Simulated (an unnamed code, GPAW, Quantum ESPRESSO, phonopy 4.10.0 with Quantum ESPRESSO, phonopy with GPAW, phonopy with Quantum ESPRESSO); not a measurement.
# NaGeBr3 (Pm-3m): modes at Γ in several programs

Is this structure of NaGeBr3 (Pm-3m) stable at the zone centre, and do the programs agree?

Method: DFT LDA, scalar-relativistic, plane waves, JTH PAW pseudopotentials (first level), in Quantum ESPRESSO 7.5.

The structure was built from a prototype and need not be the compound's stable phase.

### Step 1. The starting structure

Symmetry: Pm-3m, No. 221, cubic system. Conventional cell: a = 5.606 Å, b = 5.606 Å, c = 5.606 Å, α = 90.00°, β = 90.00°, γ = 90.00°. Nearest to Na lie 12 Br at 3.96 Å. Nearest to Ge lie 6 Br at 2.80 Å. Nearest to Br lie 2 Ge at 2.80 Å. Farther neighbours and most contacts between anions are not listed.

### Step 2. A probe with smearing

A cheap run with smearing and empty bands tells whether the crystal has a gap, which sets the smearing width and the k meshes later on.

This step: DFT LDA, scalar-relativistic, plane waves, PAW; PAW set soft_1 (unnamed code).

input.yaml reads:

```yaml
crystal:
  lattice:
    - [5.6056, 0.0, 0.0]
    - [0.0, 5.6056, 0.0]
    - [0.0, 0.0, 5.6056]
  atoms:
    - { symbol: Na, position: [0.0, 0.0, 0.0] }
    - { symbol: Ge, position: [0.5, 0.5, 0.5] }
    - { symbol: Br, position: [0.5, 0.5, 0.0] }
    - { symbol: Br, position: [0.5, 0.0, 0.5] }
    - { symbol: Br, position: [0.0, 0.5, 0.5] }
kpoints:
  mp_grid: { grid: [4, 4, 4] }
hamiltonian:
  xc: lda
  pseudopotentials: { kind: paw, paw: { folder: soft_1 }, xc_functional: pbe }
scf:
  occupations: { method: gaussian, width: 0.1 }
output:
  forces: true
  stress: true
  eigenvalues: true
```

Command:

```bash
> dft run input.yaml --threads 4 --pin off --max-ram 9216MiB --backend cpu --events-out ev --progress --plain --runs-dir out
```

Numbers of over 12 decimals in the logs are rounded to 6 here.

The program printed:

```text
Engine: dft, aarch64-unknown-linux-gnu
Pseudopotentials: kind: paw
Pseudopotential: Na, paw, valence charge 9, recommended cutoff 420 eV (normal), soft_1/Na.paw
Pseudopotential: Ge, paw, valence charge 14, recommended cutoff 420 eV (normal), soft_1/Ge.paw
Pseudopotential: Br, paw, valence charge 7, recommended cutoff 420 eV (normal), soft_1/Br.paw
Functional definition: SPW92
  exchange = slater_x
  correlation = pw_c
Crystal: 5 atoms, lattice volume = 176.143 Å³
Basis set: ecut = 420 eV, 3407 PW (Γ)
Bands: 27, of which v1, the nominal top of the filled ones, is band 22 counted from 1 (21 counted from 0)
Symmetry: 48 space group operations
Space group: Pm-3m (ITA 221), of the structure as read, at distance tolerance 5.6e-5 Å
k-points: 10 of 64
Non-local potential: Na, projectors of the file, l = 0: 3, l = 1: 2, l = 2: 1
Non-local potential: Ge, projectors of the file, l = 0: 2, l = 1: 2, l = 2: 3, l = 3: 1
[...]
--- Forces (eV/Å), atoms counted from 1 ---
  atom   1  Na    -0.00000000     0.00000000     0.00000000
  atom   2  Ge     0.00000000    -0.00000000    -0.00000000
  atom   3  Br    -0.00000000     0.00000000     0.00000000
  atom   4  Br    -0.00000000     0.00000000     0.00000000
  atom   5  Br     0.00000000     0.00000000    -0.00000000
  max |Σ_I F_I| component: 4.76e-29 eV/Å
--- Stress (GPa, compression-positive) ---
       -3.059631       0.000000       0.000000
        0.000000      -3.059631      -0.000000
        0.000000      -0.000000      -3.059631
  P = ⅓ Tr σ = -3.0596 GPa (-30.596 kbar)
--- Band table (eV; the first three rows and the last of 10) ---
  k-point 0: bands = [... 18 lower, 0.2115, 0.2771, 0.2771, 0.2771, 3.7970, 7.5604, 7.5604, 7.5604, ... 1 higher]
  k-point 1: bands = [... 18 lower, 0.1337, 0.2469, 0.2578, 0.2578, 4.3798, 5.7471, 7.1515, 7.2969, ... 1 higher]
  k-point 2: bands = [... 18 lower, 0.0596, 0.2634, 0.2634, 0.7760, 3.8973, 5.4333, 6.0543, 7.2462, ... 1 higher]
  k-point 9: bands = [... 18 lower, 0.8194, 0.8194, 0.8194, 2.3540, 3.0601, 3.0601, 3.0601, 4.6394, ... 1 higher]
[key lines of the parts left out:]
SCF converged after 9 iterations
Free energy (F): -13767.563735 eV
Fermi energy:    2.699598 eV
```

Elapsed: 1.1 s, on 4 threads of Arm Neoverse V1, shared host; peak memory 0.43 GiB.

Numbers from this step:

```yaml
pressure: -3.060 GPa
volume_per_atom: 35.23 Å³
gap_on_the_k_mesh: 0.7061 eV
```

A gap of 0.71 eV opens on this mesh, so the crystal is taken as an insulator; the start stands at -3.1 GPa.

### Step 3. Relaxing the cell, Quantum ESPRESSO LDA

A level has its own equilibrium cell, which is sought here; levels that aren't relaxed below take the first one's cell. Plane waves with JTH PAW potentials: the basis doesn't move with the atoms and converges with the cutoff.

This step: DFT LDA, scalar-relativistic, plane waves, JTH PAW pseudopotentials (Quantum ESPRESSO 7.5).

relax.py reads:

```python
import os
import numpy as np
from ase.io import read, write
from ase.calculators.espresso import Espresso, EspressoProfile
from ase.constraints import FixSymmetry
from ase.optimize import BFGS
from ase.filters import FrechetCellFilter

def calculator(label):
    return Espresso(profile=EspressoProfile(command='mpirun -n 4 pw.x -nk 4', pseudo_dir=os.path.abspath('pseudo')), directory=label,
                    pseudopotentials={'Na': 'Na.upf', 'Ge': 'Ge.upf', 'Br': 'Br.upf'}, kpts=(4, 4, 4),
                    input_data=dict(ecutwfc=68.0, ecutrho=340.0, occupations='smearing', smearing='gaussian', degauss=0.002, conv_thr=1e-10,
                                    mixing_beta=0.7, electron_maxstep=200, tprnfor=True, tstress=True, disk_io='none'))

atoms = read('POSCAR')
atoms.set_constraint(FixSymmetry(atoms, symprec=1e-3))
atoms.calc = calculator('relax')
opt = BFGS(FrechetCellFilter(atoms), trajectory='relax.traj')
if not opt.run(fmax=0.002, steps=80):
    raise RuntimeError('relaxation not converged')
print('cell', atoms.cell.cellpar().round(4), 'volume per atom', round(atoms.get_volume() / len(atoms), 4))
```

POSCAR reads:

```
Na Ge Br
 1.0000000000000000
     5.6055999999999999    0.0000000000000000    0.0000000000000000
     0.0000000000000000    5.6055999999999999    0.0000000000000000
     0.0000000000000000    0.0000000000000000    5.6055999999999999
 Na  Ge  Br 
   1   1   3
Direct
  0.0000000000000000  0.0000000000000000  0.0000000000000000
  0.4999999999999999  0.4999999999999999  0.4999999999999999
  0.4999999999999999  0.4999999999999999  0.0000000000000000
  0.4999999999999999  0.0000000000000000  0.4999999999999999
  0.0000000000000000  0.4999999999999999  0.4999999999999999
```

Command:

```bash
> python relax.py
```

The program printed:

```text
[clock times left out]
Step          Energy          fmax
BFGS:    0   -13753.404877        0.673012
BFGS:    1   -13753.423839        0.649492
BFGS:    2   -13753.652390        0.093184
BFGS:    3   -13753.656903        0.013586
BFGS:    4   -13753.656937        0.002089
BFGS:    5   -13753.656930        0.000474
cell [ 5.3343  5.3343  5.3343 90.     90.     90.    ] volume per atom 30.3567
```

Relaxation path:

```tsv
step	energy less that of the first step (eV)	volume (Å³)
1	0.0000	176.14
2	-0.0190	175.13
3	-0.2475	155.33
4	-0.2520	152.24
5	-0.2521	151.71
6	-0.2521	151.78
```

```tsv
conventional cell, symmetrised	before	after	change
a (Å)	5.606	5.334	-4.8 %
b (Å)	5.606	5.334	-4.8 %
c (Å)	5.606	5.334	-4.8 %
volume (Å³/atom)	35.23	30.36	-13.8 %
```

Final coordinates:

```xyz
5
Lattice="5.3343 0.0000 0.0000 0.0000 5.3343 0.0000 0.0000 0.0000 5.3343" Properties=species:S:1:pos:R:3 pbc="T T T"
Na    0.0000    0.0000    0.0000
Ge    2.6671    2.6671    2.6671
Br    2.6671    2.6671    0.0000
Br    2.6671    0.0000    2.6671
Br    0.0000    2.6671    2.6671
```

Numbers from this step:

```
volume per atom : 30.36 Å³
```

The cutoff is raised for this step, since the stress converges more slowly than the forces and a low one would shrink the cell.

### Step 4. Displaced cells, Quantum ESPRESSO LDA (own cell)

At the zone centre all cells move alike, so single atoms of the unit cell are moved, by 0.03 Å along the few directions that symmetry leaves unlike.

forces.py reads:

```python
import os
import numpy as np
from ase.io import read, write
from ase.calculators.espresso import Espresso, EspressoProfile
from glob import glob

def calculator(label):
    return Espresso(profile=EspressoProfile(command='mpirun -n 4 pw.x -nk 4', pseudo_dir=os.path.abspath('pseudo')), directory=label,
                    pseudopotentials={'Na': 'Na.upf', 'Ge': 'Ge.upf', 'Br': 'Br.upf'}, kpts=(4, 4, 4),
                    input_data=dict(ecutwfc=50.0, ecutrho=250.0, occupations='smearing', smearing='gaussian', degauss=0.002, conv_thr=1e-10,
                                    mixing_beta=0.7, electron_maxstep=200, tprnfor=True, tstress=False, disk_io='none'))

forces = []
for name in sorted(glob('POSCAR-*')):
    atoms = read(name, format='vasp')
    atoms.calc = calculator(name.replace('POSCAR', 'disp'))
    forces.append(atoms.get_forces())
    print(name, 'energy', round(atoms.get_potential_energy(), 6), 'eV  largest force', round(float(abs(forces[-1]).max()), 5), 'eV/A', flush=True)
np.save('forces.npy', np.array(forces))
```

POSCAR reads:

```
Na Ge Br
 1.0000000000000000
     5.3342688000000011    0.0000000000000000    0.0000000000000000
     0.0000000000000000    5.3342688000000011    0.0000000000000000
     0.0000000000000000    0.0000000000000000    5.3342688000000011
 Na  Ge  Br 
   1   1   3
Direct
  0.0000000000000000  0.0000000000000000  0.0000000000000000
  0.5000000000000000  0.5000000000000000  0.5000000000000000
  0.5000000000000000  0.5000000000000000  0.0000000000000000
  0.5000000000000000  0.0000000000000000  0.5000000000000000
  0.0000000000000000  0.5000000000000000  0.5000000000000000
```

displace.py reads:

```python
import phonopy
from phonopy.interface.calculator import read_crystal_structure, write_supercells_with_displacements

cell, info = read_crystal_structure('POSCAR', interface_mode='vasp')
ph = phonopy.Phonopy(cell, supercell_matrix=[1, 1, 1], primitive_matrix='P')
ph.generate_displacements(distance=0.03)
write_supercells_with_displacements('vasp', ph.supercell, ph.supercells_with_displacements)
ph.save('phonopy_disp.yaml')
print(len(ph.supercells_with_displacements), 'displaced supercells of', len(ph.supercell), 'atoms')
```

Command:

```bash
> python displace.py
> python forces.py
```

The program printed:

```text
POSCAR-001 energy -13753.603315 eV  largest force 0.01584 eV/A
POSCAR-002 energy -13753.603126 eV  largest force 0.00674 eV/A
POSCAR-003 energy -13753.603423 eV  largest force 0.01339 eV/A
```

The largest force components lie between 0.0067 and 0.016 eV/Å. The forces are taken at 50 Ry, well under the cutoff of the relaxation, so they carry a larger basis error.

### Step 5. From forces to phonons, Quantum ESPRESSO LDA (own cell)

Forces over shifts give the constants, symmetry fills in the rest, and the drift of the forces is removed so that the acoustic modes vanish at Γ.

phonons.py reads:

```python
import numpy as np
import phonopy

ph = phonopy.load('phonopy_disp.yaml', produce_fc=False, is_nac=False)
f = np.load('forces.npy')
ph.forces = f - f.mean(axis=1, keepdims=True)
ph.produce_force_constants()
ph.symmetrize_force_constants()
ph.run_qpoints([[0, 0, 0]])
print('THz', np.round(ph.qpoints.frequencies[0], 3))
ph.set_irreps([0, 0, 0], degeneracy_tolerance=0.05)
ph.show_irreps()
```

Command:

```bash
> python phonons.py
```

The program printed:

```text
THz [-2.808 -2.808 -2.808 -1.708 -1.708 -1.708 -0.805 -0.805 -0.805 -0.124
 -0.124 -0.124 -0.    -0.     0.   ]

-------------------------------
  Irreducible representations
-------------------------------
q-point: [0. 0. 0.]
Point group: m-3m
Point group at q-point: m-3m

Original rotation matrices:

     1         2         3         4         5         6
 --------  --------  --------  --------  --------  --------
  1  0  0  -1  0  0   0 -1  0   0  1  0  -1  0  0   1  0  0
  0  1  0   0 -1  0   1  0  0  -1  0  0   0 -1  0   0  1  0
  0  0  1   0  0 -1   0  0  1   0  0 -1   0  0  1   0  0 -1

     7         8         9        10        11        12
 --------  --------  --------  --------  --------  --------
  0  1  0   0 -1  0   1  0  0  -1  0  0   0 -1  0   0  1  0
 -1  0  0   1  0  0   0 -1  0   0  1  0  -1  0  0   1  0  0
  0  0  1   0  0 -1   0  0 -1   0  0  1   0  0 -1   0  0  1

    13        14        15        16        17        18
 --------  --------  --------  --------  --------  --------
 -1  0  0   1  0  0   0  1  0   0 -1  0   0  0  1   0  0 -1
  0  1  0   0 -1  0   1  0  0  -1  0  0   1  0  0  -1  0  0
  0  0 -1   0  0  1   0  0 -1   0  0  1   0  1  0   0 -1  0

    19        20        21        22        23        24
 --------  --------  --------  --------  --------  --------
  0  0  1   0  0 -1   0  0  1   0  0 -1   0  0  1   0  0 -1
  0 -1  0   0  1  0  -1  0  0   1  0  0   0  1  0   0 -1  0
  1  0  0  -1  0  0   0 -1  0   0  1  0  -1  0  0   1  0  0

    25        26        27        28        29        30
 --------  --------  --------  --------  --------  --------
  0  0 -1   0  0  1   0  0 -1   0  0  1   0  0 -1   0  0  1
  1  0  0  -1  0  0   0 -1  0   0  1  0  -1  0  0   1  0  0
  0 -1  0   0  1  0  -1  0  0   1  0  0   0  1  0   0 -1  0

    31        32        33        34        35        36
 --------  --------  --------  --------  --------  --------
  0  0 -1   0  0  1   0  1  0   0 -1  0   1  0  0  -1  0  0
[...]
37        38        39        40        41        42
 --------  --------  --------  --------  --------  --------
[...]
43        44        45        46        47        48
 --------  --------  --------  --------  --------  --------
[...]
Transformation matrix:

 1.000  0.000  0.000
 0.000  1.000  0.000
 0.000  0.000  1.000

Rotation matrices after transformation matrix:

     E         i        C4        S4       C4^2       sgh
 --------  --------  --------  --------  --------  --------
[...]
C4        S4       C4^2       sgh       C2        sgd
 --------  --------  --------  --------  --------  --------
[...]
C4^2       sgh       C2        sgd       C3        S6
 --------  --------  --------  --------  --------  --------
[...]
C2        sgd       C3        S6        C4        S4
 --------  --------  --------  --------  --------  --------
[...]
C3        S6        C2        sgd       C3        S6
 --------  --------  --------  --------  --------  --------
[...]
C4        S4        C3        S6        C4        S4
 --------  --------  --------  --------  --------  --------
[...]
0  1  0   0 -1  0   0  0  1   0  0 -1   0  0  1   0  0 -1
  1  0  0  -1  0  0   1  0  0  -1  0  0   0 -1  0   0  1  0

    C3        S6        C2        sgd       C3        S6
 --------  --------  --------  --------  --------  --------
  0 -1  0   0  1  0  -1  0  0   1  0  0   0 -1  0   0  1  0
  0  0  1   0  0 -1   0  0  1   0  0 -1   0  0 -1   0  0  1
 -1  0  0   1  0  0   0  1  0   0 -1  0   1  0  0  -1  0  0

    C2        sgd       C3        S6        C4        S4
 --------  --------  --------  --------  --------  --------
 -1  0  0   1  0  0   0  1  0   0 -1  0   1  0  0  -1  0  0
  0  0 -1   0  0  1   0  0 -1   0  0  1   0  0 -1   0  0  1
  0 -1  0   0  1  0  -1  0  0   1  0  0   0  1  0   0 -1  0

Character table:

  1 (  -2.808): T1u
    ( 3,   0.0) ( 3, 180.0) ( 1,   0.0) ( 1, 180.0) ( 1, 180.0) ( 1,   0.0)
    ( 1,   0.0) ( 1, 180.0) ( 1, 180.0) ( 1,   0.0) ( 1, 180.0) ( 1,   0.0)
    ( 1, 180.0) ( 1,   0.0) ( 1, 180.0) ( 1,   0.0) ( 0,   0.0) ( 0,   0.0)
    ( 1, 180.0) ( 1,   0.0) ( 0,   0.0) ( 0,   0.0) ( 1,   0.0) ( 1, 180.0)
    ( 0,   0.0) ( 0,   0.0) ( 1, 180.0) ( 1,   0.0) ( 0,   0.0) ( 0,   0.0)
    ( 1,   0.0) ( 1, 180.0) ( 0,   0.0) ( 0,   0.0) ( 1,   0.0) ( 1, 180.0)
    ( 0,   0.0) ( 0,   0.0) ( 1, 180.0) ( 1,   0.0) ( 0,   0.0) ( 0,   0.0)
    ( 1, 180.0) ( 1,   0.0) ( 0,   0.0) ( 0,   0.0) ( 1,   0.0) ( 1, 180.0)

  4 (  -1.708): T1u
    ( 3,   0.0) ( 3, 180.0) ( 1,   0.0) ( 1, 180.0) ( 1, 180.0) ( 1,   0.0)
    ( 1,   0.0) ( 1, 180.0) ( 1, 180.0) ( 1,   0.0) ( 1, 180.0) ( 1,   0.0)
    ( 1, 180.0) ( 1,   0.0) ( 1, 180.0) ( 1,   0.0) ( 0,   0.0) ( 0,   0.0)
    ( 1, 180.0) ( 1,   0.0) ( 0,   0.0) ( 0,   0.0) ( 1,   0.0) ( 1, 180.0)
    ( 0,   0.0) ( 0,   0.0) ( 1, 180.0) ( 1,   0.0) ( 0,   0.0) ( 0,   0.0)
    ( 1,   0.0) ( 1, 180.0) ( 0,   0.0) ( 0,   0.0) ( 1,   0.0) ( 1, 180.0)
    ( 0,   0.0) ( 0,   0.0) ( 1, 180.0) ( 1,   0.0) ( 0,   0.0) ( 0,   0.0)
    ( 1, 180.0) ( 1,   0.0) ( 0,   0.0) ( 0,   0.0) ( 1,   0.0) ( 1, 180.0)

  7 (  -0.805): T2u
[...]
10 (  -0.124): T1u
[...]
13 (  -0.000): T1u
    ( 3,   0.0) ( 3, 180.0) ( 1,   0.0) ( 1, 180.0) ( 1, 180.0) ( 1,   0.0)
    ( 1,   0.0) ( 1, 180.0) ( 1, 180.0) ( 1,   0.0) ( 1, 180.0) ( 1,   0.0)
    ( 1, 180.0) ( 1,   0.0) ( 1, 180.0) ( 1,   0.0) ( 0,   0.0) ( 0,   0.0)
    ( 1, 180.0) ( 1,   0.0) ( 0,   0.0) ( 0,   0.0) ( 1,   0.0) ( 1, 180.0)
    ( 0,   0.0) ( 0,   0.0) ( 1, 180.0) ( 1,   0.0) ( 0,   0.0) ( 0,   0.0)
    ( 1,   0.0) ( 1, 180.0) ( 0,   0.0) ( 0,   0.0) ( 1,   0.0) ( 1, 180.0)
    ( 0,   0.0) ( 0,   0.0) ( 1, 180.0) ( 1,   0.0) ( 0,   0.0) ( 0,   0.0)
    ( 1, 180.0) ( 1,   0.0) ( 0,   0.0) ( 0,   0.0) ( 1,   0.0) ( 1, 180.0)
```

Worked out from the results:

| Property | Result |
| --- | --- |
| highest optical zone-centre mode (no LO-TO term) | -4.14 cm⁻¹ |
| lowest optical zone-centre mode | -93.66 cm⁻¹ |

No LO-TO term; unit eigenvectors of the mass-weighted matrix. The modes at Γ (shares of kinetic energy by element, %) (negative means imaginary):

```tsv
mode	frequency (cm⁻¹)	symmetry	Na %	Ge %	Br %
1	-93.7	T1u	60	2	38
2	-93.7	T1u	60	2	38
3	-93.7	T1u	60	2	38
4	-57.0	T1u	31	3	66
5	-57.0	T1u	31	3	66
6	-57.0	T1u	31	3	66
7	-26.9	T2u	0	0	100
8	-26.9	T2u	0	0	100
9	-26.9	T2u	0	0	100
10	-4.1	T1u	3	73	24
11	-4.1	T1u	3	73	24
12	-4.1	T1u	3	73	24
13	0.0	T1u	7	22	71
14	0.0	T1u	7	22	71
15	0.0	T1u	7	22	71
```

Displacements in mode 3 (-93.7 cm⁻¹), the largest set to 1:
```
Na1  0.00 -0.27  1.00
Ge2  0.00 -0.03  0.10
Br3  0.00  0.08  0.17
Br4  0.00 -0.05 -0.28
Br5  0.00  0.08 -0.28
```

Displacements in mode 6 (-57.0 cm⁻¹), the largest set to 1:
```
Na1  0.00  0.61 -1.00
Ge2  0.00 -0.11  0.18
Br3  0.00  0.17  0.68
Br4  0.00 -0.42 -0.28
Br5  0.00  0.17 -0.28
```

The lowest optical mode at Γ is imaginary, 94i cm⁻¹.

### Step 6. Relaxing the cell, GPAW LDA

A level has its own equilibrium cell, which is sought here; levels that aren't relaxed below take the first one's cell. Plane waves don't move with the atoms and converge with the cutoff; the PAW setups add fixed atomic parts.

This step: DFT LDA, scalar-relativistic, plane waves, GPAW PAW setups (GPAW 26.7.0).

relax.py reads:

```python
import os
import numpy as np
from ase.io import read, write
from gpaw import GPAW, PW, FermiDirac
from ase.constraints import FixSymmetry
from ase.optimize import BFGS
from ase.filters import FrechetCellFilter

def calculator(label):
    return GPAW(mode=PW(850), xc='LDA', kpts={'size': (4, 4, 4), 'gamma': True}, occupations=FermiDirac(0.01),
                convergence={'forces': 1e-4, 'density': 1e-7}, maxiter=200, txt=label + '.txt')

atoms = read('POSCAR')
atoms.set_constraint(FixSymmetry(atoms, symprec=1e-3))
atoms.calc = calculator('relax')
opt = BFGS(FrechetCellFilter(atoms), trajectory='relax.traj')
if not opt.run(fmax=0.002, steps=80):
    raise RuntimeError('relaxation not converged')
print('cell', atoms.cell.cellpar().round(4), 'volume per atom', round(atoms.get_volume() / len(atoms), 4))
```

POSCAR is that of step 4.

Command:

```bash
> mpirun -n 4 gpaw python relax.py
```

The program printed:

```text
[clock times left out]
Step          Energy          fmax
BFGS:    0      -16.982298        0.003032
BFGS:    1      -16.982299        0.002896
BFGS:    2      -16.982302        0.000035
cell [ 5.3332  5.3332  5.3332 90.     90.     90.    ] volume per atom 30.3391
cell [ 5.3332  5.3332  5.3332 90.     90.     90.    ] volume per atom 30.3391
cell [ 5.3332  5.3332  5.3332 90.     90.     90.    ] volume per atom 30.3391
cell [ 5.3332  5.3332  5.3332 90.     90.     90.    ] volume per atom 30.3391
```

Little changed from the start: no atom moved by 0.005 Å and no cell edge by 0.1 %.

Numbers from this step:

| Item | Value |
| --- | --- |
| volume per atom | 30.34 Å³ |

Its volume is 0.1 % below that of the first level. The cutoff is raised for this step, since the stress converges more slowly than the forces and a low one would shrink the cell.

[end of part 1 of 2]

[Host names and launcher messages were left out of these logs when they were recorded.]

[Logs are printed without paths, hosts, clocks, repeated set-up lines and the standing remarks that a program may print on its own settings, such as how far it seeks lower states.]

[Hosts, paths, dates, database ids (printed as entryN), source tags and the programs' standing remarks are cut or masked in the printed files.]
